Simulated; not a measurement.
# Calculated records

## CeInGa2Au: relaxing a made-up structure

It takes space group I-4m2 (No. 119, tetragonal). Conventional cell: a = 4.300 Å, b = 4.300 Å, c = 11.066 Å, α = 90.00°, β = 90.00°, γ = 90.00°. Nearest to Au lie 4 Ga at 2.66 Å and 4 In at 3.04 Å and 4 Ce at 3.50 Å. Ce has 8 Ga at 3.27 Å and 4 Au at 3.50 Å and 4 In at 3.50 Å nearest. In has 4 Ga at 2.66 Å and 4 Au at 3.04 Å and 4 Ce at 3.50 Å nearest. Nearest to Ga lie 1 Ga at 2.39 Å and 2 Au at 2.66 Å and 2 In at 2.66 Å and 4 Ce at 3.27 Å. Farther neighbours are not listed.

| Quantity | Value |
| --- | --- |
| method | DFT, PBEsol, plane-wave PAW, default files, scalar-relativistic, ferromagnetic start, cell and ions relaxed at zero pressure (and 1 further level or step) |
| program | unnamed code |
| settings of one run | cutoff 420 eV, 8×8×8 k-mesh, Fermi-Dirac occupations, smearing width 0.05 eV, collinear spin, starting moments 0 1 0 0 0 μB |
| cost | 2 runs, 6.7 min in all on 4 threads of Arm Neoverse N1, shared host (the runs of this entry) |
| notes | In doubt: a part-filled 4f shell, where there is one, can sit in one of many states, so energies may not be the lowest and differences between runs may mislead; derivatives with an open 4f shell can jump between states, which bears on forces and vibrations. The run is spin-polarised, with a total moment of 0.82 μB a cell (absolute 0.88). The f shell may be open and has no Hubbard U, so its place in energy and the volume are uncertain. Bands cross the Fermi level, so it is a metal or semimetal at this level. Spin-orbit coupling is left out, which can matter for elements this heavy. |
| space group, relaxed | I-4m2 |
| conventional cell | a = 4.300, b = 4.300, c = 11.066 Å; α = 90.0°, β = 90.0°, γ = 90.0° |
| volume per atom | 20.47 Å³ (guess 21.73) |
| total moment | 0.82 μB in the cell of 5 atoms |

CeInGa2Au relaxes to I-4m2 with a = 4.300, b = 4.300 and c = 11.066 Å. The guessed volume was 6 % too large.

[Hosts, paths, dates, database ids (printed as entryN), source tags and the programs' standing remarks are cut or masked in the printed files.]
